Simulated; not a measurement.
## Resistivity from frozen vibrations: Ti(0001) with 2 thermally displaced layers, 2x2

Aim: the resistivity of Ti at 800 K from frozen thermal displacements between perfect leads.

Program: an electronic-structure code. Level of theory: plane-wave DFT, PBE, PAW files; ballistic transport by layer matching (Landauer), zero bias; PAW set soft_1. Results are calculated unless marked as measured.

Most raw output is cut from this account.

## Step 1: Set-up

The cell holds 48 atoms: 48 Ti. Cell: a = 5.900 Å, b = 5.900 Å, c = 28.116 Å, α = 90.0°, β = 90.0°, γ = 120.0°. It derives from Ti. Regions: lead, 40 atoms (40 Ti); scattering region, 8 atoms (8 Ti). The structure is stacked along c, and the current runs across the ab planes.

## Step 2: With 2 displaced layers

Each atom of 2 layers is moved at random, by amounts drawn from a normal law 0.1179 Å wide in each direction from the Debye model (420 K) at 800 K. The layers about the cell's end stay perfect and serve as the lead. Disorder leaves little or no symmetry, which makes such runs dear. Energies from -0.05 to 0.05 eV in steps of 0.05 eV are too few for the program's thermal sum, so it prints no conductance; for a metal the transmission near the Fermi level serves, at a fraction of the cost.

Input file input.yaml:

```yaml
crystal:
  lattice:
    - [5.9, 0.0, 0.0]
    - [-2.95, 5.1095498823, 0.0]
    - [0.0, 0.0, 28.116]
  atoms:
    - { symbol: Ti, position: [0.1666666667, 0.3333333333, 0.0416666667] }
    - { symbol: Ti, position: [0.1666666667, 0.8333333333, 0.0416666667] }
    - { symbol: Ti, position: [0.6666666667, 0.3333333333, 0.0416666667] }
    - { symbol: Ti, position: [0.6666666667, 0.8333333333, 0.0416666667] }
    - { symbol: Ti, position: [0.3333333333, 0.1666666667, 0.125] }
    - { symbol: Ti, position: [0.3333333333, 0.6666666667, 0.125] }
    - { symbol: Ti, position: [0.8333333333, 0.1666666667, 0.125] }
    - { symbol: Ti, position: [0.8333333333, 0.6666666667, 0.125] }
[... 36 atom lines left out ...]
    - { symbol: Ti, position: [0.3333333333, 0.1666666667, 0.9583333333] }
    - { symbol: Ti, position: [0.3333333333, 0.6666666667, 0.9583333333] }
    - { symbol: Ti, position: [0.8333333333, 0.1666666667, 0.9583333333] }
    - { symbol: Ti, position: [0.8333333333, 0.6666666667, 0.9583333333] }
kpoints:
  mp_grid: { grid: [4, 4, 1] }
hamiltonian:
  xc: pbe
  pseudopotentials: { kind: paw, paw: { folder: soft_1 } }
scf:
  occupations: { method: fermi_dirac, width: 0.1 }
output:
  transmission: { leads: [[0, 8]], kmesh: [8, 8], e_range: [-0.05, 0.05], de: 0.05 }
  write_potential: true
  write_density: true
  volumetric_format: npy
  elf: true
```

Run with:

```sh
$ dft run input.yaml --threads 4 --pin off --max-ram 15360MiB --backend cpu --events-out ev --progress --plain --runs-dir out
```

Elapsed: 9.8 min, on 4 threads of Arm Neoverse V1, shared host; peak memory 5.8 GiB; 34 min of CPU time.

Numbers from this step:

```
free energy                                    : -119984.0434 eV
energy at zero smearing                        : -119983.0939 eV
Fermi energy                                   : 13.00 eV
cell area                                      : 30.15 Å²
transmission per spin nearest the Fermi level  : 1.814
open channels per spin nearest the Fermi level : 2.656
step of the lead's potential                   : 8.6 meV
```

Per spin. Table of transmission, zone mean by energy, zero at the Fermi level:

```tsv
energy (eV)	transmission, zone mean
-0.0500	1.61
0.0000	1.81
0.0500	1.96
```

Per spin. The open channels, zone mean, lead by energy, zero at the Fermi level:

```tsv
energy (eV)	open channels, zone mean, lead
-0.0500	2.25
0.0000	2.66
0.0500	3.22
```

Transmission over k1 and k2. At 0.0000 eV from the Fermi level.

Values, 8 rows by 8 columns:
```
1.44 3.41 2.63 2.58 3.45 0.86 0.64 0.68
1.00 2.71 1.88 1.87 1.86 2.64 1.09 0.42
0.96 2.69 1.84 1.70 1.71 1.84 2.71 0.99
2.49 3.59 1.77 1.68 1.03 1.68 1.77 3.59
0.96 0.99 2.71 1.84 1.71 1.70 1.84 2.69
1.00 0.42 1.09 2.64 1.86 1.87 1.88 2.71
1.44 0.68 0.64 0.86 3.45 2.58 2.63 3.41
2.75 1.22 1.11 0.80 2.28 0.80 1.11 1.22
```
Columns: k1 (b1) from -0.5 to 0.375; rows upwards: k2 (b2) from -0.5 to 0.375.

Open channels over k1 and k2. At 0.0000 eV from the Fermi level.

Ten even steps from '0' (2.00) to '9' (6.00):
```
09229000
02000200
02000020
59000009
00200002
00020002
00009229
50005000
```
Columns: k1 (b1) from -0.5 to 0.375; rows upwards: k2 (b2) from -0.5 to 0.375.

Electrostatic potential energy in the ca plane at fractional y = 0.164, with atoms of Ti within 0.2 Å of it. With pseudopotentials it is smooth inside the atoms' cores, unlike the true potential.

Ten even steps from '0' (-29 eV) to '9' (15 eV), each cell a mean:
```
89996324799988998311379876799863247999889986
99983000489999996100158999999720015899999972
99972000389999996100159999999610004899999961
99984001489999998411379999999730015899999972
89997435799888999766799998999964358998889986
68999888999766899999999987899998889997668999
57999999999755799999999987789999999986558999
68999878999867899987899988899998789997678999
89996324799988999732369999999863247999889986
99983000489999998300038999999720015899999972
99972000389999998200028999999610004899999961
99984001489999998410048999999730015899999972
89997435799988999743479999999964358998889986
68999888999766899988899987899998889997668999
57999999999755799998999865689999999986558999
68999878999867899866799854689998789997678999
```
Columns run along c (16.0 Å, from fractional 0.22 to 0.78 of the cell; values clipped at the 3rd and 97th percentile), rows up along a (5.9 Å). Atoms in or near the plane, at fractional coordinates: Ti at (0.29, 0.33), Ti at (0.29, 0.83), Ti at (0.46, 0.33), Ti at (0.46, 0.87), Ti at (0.62, 0.33), Ti at (0.62, 0.83).

ELF in the ca plane at fractional y = 0.164, with atoms of Ti within 0.2 Å of it. It is the smooth field of the valence electrons, not physical close to the nuclei.

Values, 9 rows by 16 columns, each cell a mean:
```
0.38 0.29 0.55 0.28 0.35 0.33 0.53 0.46 0.24 0.23 0.28 0.54 0.30 0.38 0.38 0.27
0.62 0.43 0.69 0.37 0.65 0.48 0.58 0.52 0.49 0.62 0.39 0.68 0.45 0.61 0.65 0.40
0.27 0.24 0.40 0.25 0.22 0.28 0.23 0.22 0.33 0.25 0.27 0.38 0.24 0.27 0.26 0.24
0.17 0.37 0.24 0.32 0.21 0.20 0.33 0.33 0.21 0.11 0.33 0.25 0.37 0.17 0.18 0.37
0.21 0.24 0.29 0.25 0.18 0.25 0.23 0.26 0.25 0.18 0.27 0.28 0.24 0.22 0.19 0.24
0.58 0.40 0.68 0.36 0.60 0.47 0.51 0.61 0.39 0.56 0.28 0.67 0.42 0.58 0.59 0.37
0.47 0.34 0.64 0.31 0.47 0.41 0.43 0.54 0.37 0.50 0.26 0.63 0.36 0.48 0.47 0.32
0.18 0.27 0.22 0.27 0.17 0.24 0.26 0.24 0.24 0.15 0.30 0.21 0.27 0.18 0.17 0.28
0.17 0.32 0.21 0.30 0.18 0.21 0.23 0.26 0.20 0.22 0.31 0.20 0.32 0.17 0.17 0.33
```
Columns run along c (16.0 Å, from fractional 0.22 to 0.78 of the cell), rows up along a (5.9 Å). Atoms in or near the plane, at fractional coordinates: Ti at (0.29, 0.33), Ti at (0.29, 0.83), Ti at (0.46, 0.33), Ti at (0.46, 0.87), Ti at (0.62, 0.33), Ti at (0.62, 0.83).

Valence density in the ca plane at fractional y = 0.164, with atoms of Ti within 0.2 Å of it. It is the smooth field of the valence electrons, not physical close to the nuclei.

Ten steps, logarithmic in the rise over the least value, from '0' (0 e/Å³) to '9' (11 e/Å³), each cell a mean:
```
10012564200111111577521122210135641001110013
10025898410111113799741111111268974101110126
11126998510111113799731111111379985101110137
10015887410011101577520001100258873101110025
11002454200111100133200001100025541001110012
21000111000122100000000011100001110002321000
31000000000233100000000012100000000012331000
21000111000122100011100001100001110001221000
10012564200111000256520000000035641001110013
10025898410111001589851000000268974101110126
11126998511111001699961000000279984111110137
10015887410111001478741000000258873101110025
11002454200111000245420000000025541001110012
21000111000122100011110112100001110002321000
31000000000233100011110133210000000012331000
21000111000122100133211134310001110001221000
```
Columns run along c (16.0 Å, from fractional 0.22 to 0.78 of the cell), rows up along a (5.9 Å). Atoms in or near the plane, at fractional coordinates: Ti at (0.29, 0.33), Ti at (0.29, 0.83), Ti at (0.46, 0.33), Ti at (0.46, 0.87), Ti at (0.62, 0.33), Ti at (0.62, 0.83).

Over the solved energies the transmission per spin lies between 1.61 and 1.96, out of 2.71 channels of the lead on average (up to 3.22).

## Step 3: With 6 displaced layers

Each atom of 6 layers is moved at random, by amounts drawn from a normal law 0.1179 Å wide in each direction from the Debye model (420 K) at 800 K. A fresh draw is used; the growth of the resistance with length is what counts.

System of this step: Ti(0001) with 6 thermally displaced layers, 2x2. The cell holds 64 atoms: 64 Ti. Cell: a = 5.900 Å, b = 5.900 Å, c = 37.488 Å, α = 90.0°, β = 90.0°, γ = 120.0°. It derives from Ti. Regions: lead, 40 atoms (40 Ti); scattering region, 24 atoms (24 Ti). The structure is stacked along c, and the current runs across the ab planes.

Input file input.yaml:

```yaml
crystal:
  lattice:
    - [5.9, 0.0, 0.0]
    - [-2.95, 5.1095498823, 0.0]
    - [0.0, 0.0, 37.488]
  atoms:
    - { symbol: Ti, position: [0.1666666667, 0.3333333333, 0.03125] }
    - { symbol: Ti, position: [0.1666666667, 0.8333333333, 0.03125] }
    - { symbol: Ti, position: [0.6666666667, 0.3333333333, 0.03125] }
    - { symbol: Ti, position: [0.6666666667, 0.8333333333, 0.03125] }
    - { symbol: Ti, position: [0.3333333333, 0.1666666667, 0.09375] }
    - { symbol: Ti, position: [0.3333333333, 0.6666666667, 0.09375] }
    - { symbol: Ti, position: [0.8333333333, 0.1666666667, 0.09375] }
    - { symbol: Ti, position: [0.8333333333, 0.6666666667, 0.09375] }
[... 52 atom lines left out ...]
    - { symbol: Ti, position: [0.3333333333, 0.1666666667, 0.96875] }
    - { symbol: Ti, position: [0.3333333333, 0.6666666667, 0.96875] }
    - { symbol: Ti, position: [0.8333333333, 0.1666666667, 0.96875] }
    - { symbol: Ti, position: [0.8333333333, 0.6666666667, 0.96875] }
kpoints:
  mp_grid: { grid: [4, 4, 1] }
hamiltonian:
  xc: pbe
  pseudopotentials: { kind: paw, paw: { folder: soft_1 } }
scf:
  occupations: { method: fermi_dirac, width: 0.1 }
output:
  transmission: { leads: [[0, 8]], kmesh: [8, 8], e_range: [-0.05, 0.05], de: 0.05 }
  write_potential: true
  write_density: true
  volumetric_format: npy
```

Wall time 16 min (4 threads); peak memory 9.3 GiB.

Numbers from this step:

```yaml
free_energy: -159977.1468 eV
energy_at_zero_smearing: -159975.8278 eV
fermi_energy: 12.98 eV
transmission_per_spin_nearest_the_fermi_level: 1.011
step_of_the_lead_s_potential: 6.1 meV
```

Per spin. The transmission, zone mean by energy, zero at the Fermi level:

```tsv
energy (eV)	transmission, zone mean
-0.0500	0.970
0.0000	1.01
0.0500	1.06
```

Over the solved energies the transmission per spin lies between 0.970 and 1.06, out of 2.71 channels of the lead on average (up to 3.22).

## Step 4: With 10 displaced layers

Each atom of 10 layers is moved at random, by amounts drawn from a normal law 0.1179 Å wide in each direction from the Debye model (420 K) at 800 K. A fresh draw is used; the growth of the resistance with length is what counts.

System of this step: Ti(0001) with 10 thermally displaced layers, 2x2. The cell holds 80 atoms: 80 Ti. Cell: a = 5.900 Å, b = 5.900 Å, c = 46.860 Å, α = 90.0°, β = 90.0°, γ = 120.0°. It derives from Ti. Regions: lead, 40 atoms (40 Ti); scattering region, 40 atoms (40 Ti). The structure is stacked along c, and the current runs across the ab planes.

Input file input.yaml:

```yaml
crystal:
  lattice:
    - [5.9, 0.0, 0.0]
    - [-2.95, 5.1095498823, 0.0]
    - [0.0, 0.0, 46.86]
  atoms:
    - { symbol: Ti, position: [0.1666666667, 0.3333333333, 0.025] }
    - { symbol: Ti, position: [0.1666666667, 0.8333333333, 0.025] }
    - { symbol: Ti, position: [0.6666666667, 0.3333333333, 0.025] }
    - { symbol: Ti, position: [0.6666666667, 0.8333333333, 0.025] }
    - { symbol: Ti, position: [0.3333333333, 0.1666666667, 0.075] }
    - { symbol: Ti, position: [0.3333333333, 0.6666666667, 0.075] }
    - { symbol: Ti, position: [0.8333333333, 0.1666666667, 0.075] }
    - { symbol: Ti, position: [0.8333333333, 0.6666666667, 0.075] }
[... 68 atom lines left out ...]
    - { symbol: Ti, position: [0.3333333333, 0.1666666667, 0.975] }
    - { symbol: Ti, position: [0.3333333333, 0.6666666667, 0.975] }
    - { symbol: Ti, position: [0.8333333333, 0.1666666667, 0.975] }
    - { symbol: Ti, position: [0.8333333333, 0.6666666667, 0.975] }
kpoints:
  mp_grid: { grid: [4, 4, 1] }
hamiltonian:
  xc: pbe
  pseudopotentials: { kind: paw, paw: { folder: soft_1 } }
scf:
  occupations: { method: fermi_dirac, width: 0.1 }
output:
  transmission: { leads: [[0, 8]], kmesh: [8, 8], e_range: [-0.05, 0.05], de: 0.05 }
  write_potential: true
  write_density: true
  volumetric_format: npy
```

The job ended after 23 min (4 threads; peak memory 9.3 GiB).

Numbers from this step:

| Quantity | Value |
| --- | --- |
| free energy | -199970.0174 eV |
| energy at zero smearing | -199968.3413 eV |
| Fermi energy | 12.97 eV |
| transmission per spin nearest the Fermi level | 0.8662 |
| step of the lead's potential | 8.7 meV |

Per spin. Table of transmission, zone mean by energy, zero at the Fermi level:

```tsv
energy (eV)	transmission, zone mean
-0.0500	0.919
0.0000	0.866
0.0500	0.809
```

Over the solved energies the transmission per spin lies between 0.809 and 0.919, out of 2.71 channels of the lead on average (up to 3.22).

## Step 5: Resistance against length

This step: plane-wave DFT, PBE, PAW files; ballistic transport by layer matching (Landauer), zero bias; resistivity from the slope of the area resistance; PAW set soft_1.

This step gave:

- resistivity: 124.3 µΩ cm
- intercept: 0.3201 fΩ m²
- scatter about the fit: 0.2384 fΩ m²

Resistance, by row:

```tsv
run	length (Å)	T	channels N	RA (fΩ m²)
n2	4.686	1.793	2.708	0.7339
n6	14.06	1.013	2.708	2.405
n10	23.43	0.8646	2.708	3.064
```

Table of area resistance by length of the displaced region:

```tsv
length of the displaced region (Å)	area resistance (fΩ m²)
4.69	0.734
14.06	2.40
23.43	3.06
```

The area resistance goes from 0.73 to 3.1 fΩ m² between 4.7 and 23.4 Å, a slope of 124 µΩ cm.

By hand from the end points: (3.064 − 0.7339) fΩ m² / (23.43 − 4.69) Å = 124 µΩ cm, since 1 fΩ m² per Å is 1000 µΩ cm.

## Step 6: What came out

| Property | Result |
| --- | --- |
| resistivity from the slope | 124 µΩ cm |
| area resistance over 4.69 Å | 0.734 fΩ m² |
| area resistance over 14.1 Å | 2.40 fΩ m² |
| area resistance over 23.4 Å | 3.06 fΩ m² |

What this shows: The slope gives 124 µΩ cm. The points scatter by 0.24 fΩ m² about the line, with one random draw a length in a 2x2 cell, so the slope is a rough value. The mean square of the displacements drawn is 0.73, 0.99 and 0.93 of the nominal one at the three lengths; with each resistance scaled back by that, the slope is 123 µΩ cm, the value used below. Read with a model of isotropic scattering on a spherical Fermi surface and the lead's 0.70×10¹⁵ S/m², this slope means a mean free path near 8.8 Å; over these lengths the model's slope is within 3 % of its bulk resistivity. Uncorrelated displacements put too much weight on short waves, which scatter strongly; with the sideways repeat of a small cell, one draw and three short lengths, the method is good to a factor of two or three.

[Logs are printed without paths, hosts, clocks, repeated set-up lines and the standing remarks that a program may print on its own settings, such as how far it seeks lower states.]

[Hosts, paths, dates, database ids (printed as entryN), source tags and the programs' standing remarks are cut or masked in the printed files.]
